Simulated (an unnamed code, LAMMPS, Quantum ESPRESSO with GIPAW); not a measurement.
# Si4Al4H10O19: predicting 17O and 27Al parameters site by site

The model is a hydrous aluminosilicate glass of 37 atoms, Si4Al4H10O19, relaxed by DFT.

```xyz
37
Lattice="7.3992 -0.0492 -0.0038 -0.0492 7.2261 -0.1615 -0.0038 -0.1615 7.3063" Properties=species:S:1:pos:R:3 pbc="T T T"
Si    3.3471    5.2966    4.4509
Si    1.7660    5.5023    6.9357
Si    3.9463    2.2261    1.4968
Si    6.0606    4.2390    1.9614
Al    4.1207    2.3512    5.5430
Al    0.6946    1.8458    1.8489
Al    5.6568    0.1254    3.3379
Al    1.0971    2.5254    6.1352
H     7.6811    0.3764    7.1169
H     5.1142    4.3269    7.2385
H     2.1983    3.9576    2.9911
H     3.9143    0.0015    1.6227
H     2.4528    0.6500    5.3680
H     0.1058    3.4896    4.2116
H     6.1883    1.9955    4.7138
H     2.2914    5.7843    1.8514
H     6.8658    5.6126    7.1117
H     7.4202    5.6032    3.0622
O     1.7694    3.9049    6.9260
O     4.0955    4.0232    5.0883
O     4.3288    2.4874   -0.0371
O     2.6020    6.1634    5.6805
O     4.6025    0.6975    1.8477
O     7.2568    2.9600    5.0155
O     2.4851    6.2586    1.0034
O     4.7597    3.3507    2.3919
O    -0.1534    0.7363    2.8342
O     2.4252    2.2031    2.0132
O     4.2171    6.3622    3.6720
O     6.4438    5.5104    3.0003
O     2.4618    1.6436    5.3114
O     0.2552    6.1451    6.7269
O     0.4655    1.5627    0.0517
O     2.0827    4.8267    3.4370
O     7.4113    3.4102    1.9791
O     5.6810    5.0119    0.5406
O     5.3443    1.3941    4.6644
```

Atoms are numbered through the whole cell, in this order.

| atom | surroundings | further | mean bond (Å) | bridge angle (°) |
| --- | --- | --- | --- | --- |
| Al5 | Al[4] | next 2 Al, 2 Si | 1.769 | 143 |
| Al6 | Al[4] | next 2 Al, 2 Si | 1.769 | 141 |
| Al7 | Al[5] | next 2 Al, 3 Si | 1.868 | 142 |
| Al8 | Al[4] | next 2 Al, 1 Si | 1.766 | 127 |
| O19 | bridging Al-O-Si | - | 1.662 | 143 |
| O20 | bridging Al-O-Si | - | 1.671 | 151 |
| O21 | bridging Al-O-Si | - | 1.670 | 158 |
| O22 | bridging Si-O-Si | - | 1.663 | 125 |
| O23 | bridging Al-OH-Si | - | 1.807 | 130 |
| O24 | Al-OH | - | 1.737 | - |
| O25 | Si-OH | - | 1.659 | - |
| O26 | bridging Si-O-Si | - | 1.642 | 128 |
| O27 | bridging Al-O-Al | - | 1.735 | 145 |
| O28 | bridging Al-O-Si | - | 1.691 | 154 |
| O29 | bridging Al-O-Si | - | 1.679 | 161 |
| O30 | bridging Al-OH-Si | - | 1.858 | 130 |
| O31 | bridging Al-OH-Al | - | 1.820 | 116 |
| O32 | Si-OH | - | 1.655 | - |
| O33 | bridging Al-OH-Al | - | 1.806 | 122 |
| O34 | Si-OH | - | 1.687 | - |
| O35 | bridging Al-O-Si | - | 1.671 | 144 |
| O36 | Si-OH | - | 1.661 | - |
| O37 | bridging Al-OH-Al | - | 1.823 | 146 |

Estimate the calculated NMR parameters of the sites listed (PBE; shieldings by GIPAW, field gradients by a separate PAW run).

Shifts follow from reference lines fitted to measured solids with this functional and these files. 17O: δ = (263.5 − σ) / 1.182, zero at liquid water, fitted to 7 measured sites in Al2O3, Li2SO4·H2O, MgO, Na2Si2O5 and SiO2, with a scatter of 5.0 ppm (standard error over the points kept); 27Al: δ = (560.1 − σ) / 0.902, zero at aqueous Al3+, fitted to 7 measured sites in Al2O3, Al2PO4(OH)3, Al2SiO5, AlOOH, AlPO4 and Na2Al2B2O7, with a scatter of 4.0 ppm (standard error over the points kept). Those crystals were relaxed in atoms and cell by the unnamed code on the PAW set used for this model (soft_1). The σ that goes into the lines is σ_iso plus the shape term of a spherical sample, 7.6 ppm here. No line is used for 1H: its fit to 5 measured sites scatters by 1.0 ppm, over our bar. Of the shifts, some of 27Al (fitted from 12.6 to 70.3 ppm) lie beyond the fitted range, where the error can exceed the scatter.

σ_iso holds no macroscopic shape term. C_Q is for 17O and 27Al.

| atom | σ_iso (ppm) | span (ppm) | δ_iso (ppm) | C_Q (MHz) | η_Q |
| --- | --- | --- | --- | --- | --- |
| Al5 | 494.4 | 39.1 | 64.3 | 6.52 | 0.10 |
| Al6 | 496.3 | 89.2 | 62.2 | -11.69 | 0.38 |
| Al7 | 520.9 | 83.0 | 34.9 | -19.59 | 0.38 |
| Al8 | 482.4 | 42.4 | 77.7 | 6.92 | 0.48 |
| O19 | 204.3 | 50.7 | 43.7 | -4.67 | 0.11 |
| O20 | 208.2 | 60.5 | 40.4 | -4.92 | 0.38 |
| O21 | 198.9 | 66.1 | 48.3 | -4.88 | 0.31 |
| O22 | 191.5 | 56.8 | 54.5 | -4.69 | 0.84 |
| O23 | 207.6 | 47.3 | 40.8 | 7.39 | 0.66 |
| O24 | 234.5 | 41.6 | 18.1 | -7.72 | 0.50 |
| O25 | 222.1 | 56.6 | 28.6 | -7.01 | 0.85 |
| O26 | 187.7 | 54.8 | 57.7 | -5.71 | 0.32 |
| O27 | 226.4 | 72.6 | 24.9 | -3.69 | 0.36 |
| O28 | 209.9 | 61.7 | 38.9 | -4.90 | 0.39 |
| O29 | 191.9 | 67.2 | 54.2 | -4.74 | 0.14 |
| O30 | 197.8 | 97.6 | 49.2 | -7.05 | 0.95 |
| O31 | 245.6 | 21.0 | 8.7 | -6.47 | 0.92 |
| O32 | 206.0 | 49.0 | 42.2 | -6.03 | 0.86 |
| O33 | 236.5 | 44.1 | 16.4 | 5.47 | 0.82 |
| O34 | 215.7 | 69.3 | 34.0 | -7.06 | 0.63 |
| O35 | 190.3 | 54.1 | 55.5 | -4.17 | 0.14 |
| O36 | 215.0 | 53.5 | 34.6 | -7.28 | 0.69 |
| O37 | 223.2 | 56.9 | 27.7 | 5.20 | 0.44 |

Al-O-Si bridges have a mean P_Q of 4.8 MHz and Si-O-Si bridges 5.5 MHz. Higher coordination shields Al: the mean shift drops by 33 ppm for each further neighbour, judged on single atoms in some classes. A cell this small, quenched at 10 K/ps, samples local units but gives no reliable shares of them. Strain and the lack of motion tend to raise the couplings of tetrahedral and modifier sites above measured ones. The protons were placed by hand on the quenched network, so some sit on bridging oxygens, where a real glass might have hydrolysed the bridge. In tests on four oxide crystals this set-up gave field gradients 4 to 9 % above those of a second PAW code at oxygen, and 6 % below at Al in corundum. The k mesh (2×2×2, shifted) is coarse and was not converged for this cell.

Wall times in the study that this comes from, which may hold more runs than are used here (PBE, Al4Si4H10O19, 37 atoms, k-mesh 2×2×2), on shared hosts:

| program | run | cutoff | hardware | wall time |
| --- | --- | --- | --- | --- |
| unnamed code | SCF and fields at the nuclei | 420 eV | 4 threads of Arm Neoverse V1 | 13 s |

Each time is that of one step. Some steps read the files of earlier runs, which need not all be listed here.

[Logs are printed without paths, hosts, clocks, repeated set-up lines and the standing remarks that a program may print on its own settings, such as how far it seeks lower states.]

[Hosts, paths, dates, database ids (printed as entryN), source tags and the programs' standing remarks are cut or masked in the printed files.]

[Where a shifted k mesh is named, it is that of the shielding runs; field gradients and relaxations by the unnamed code can have run on the unshifted mesh.]

[This study's Quantum ESPRESSO runs used a patched development version (8.0dev).]
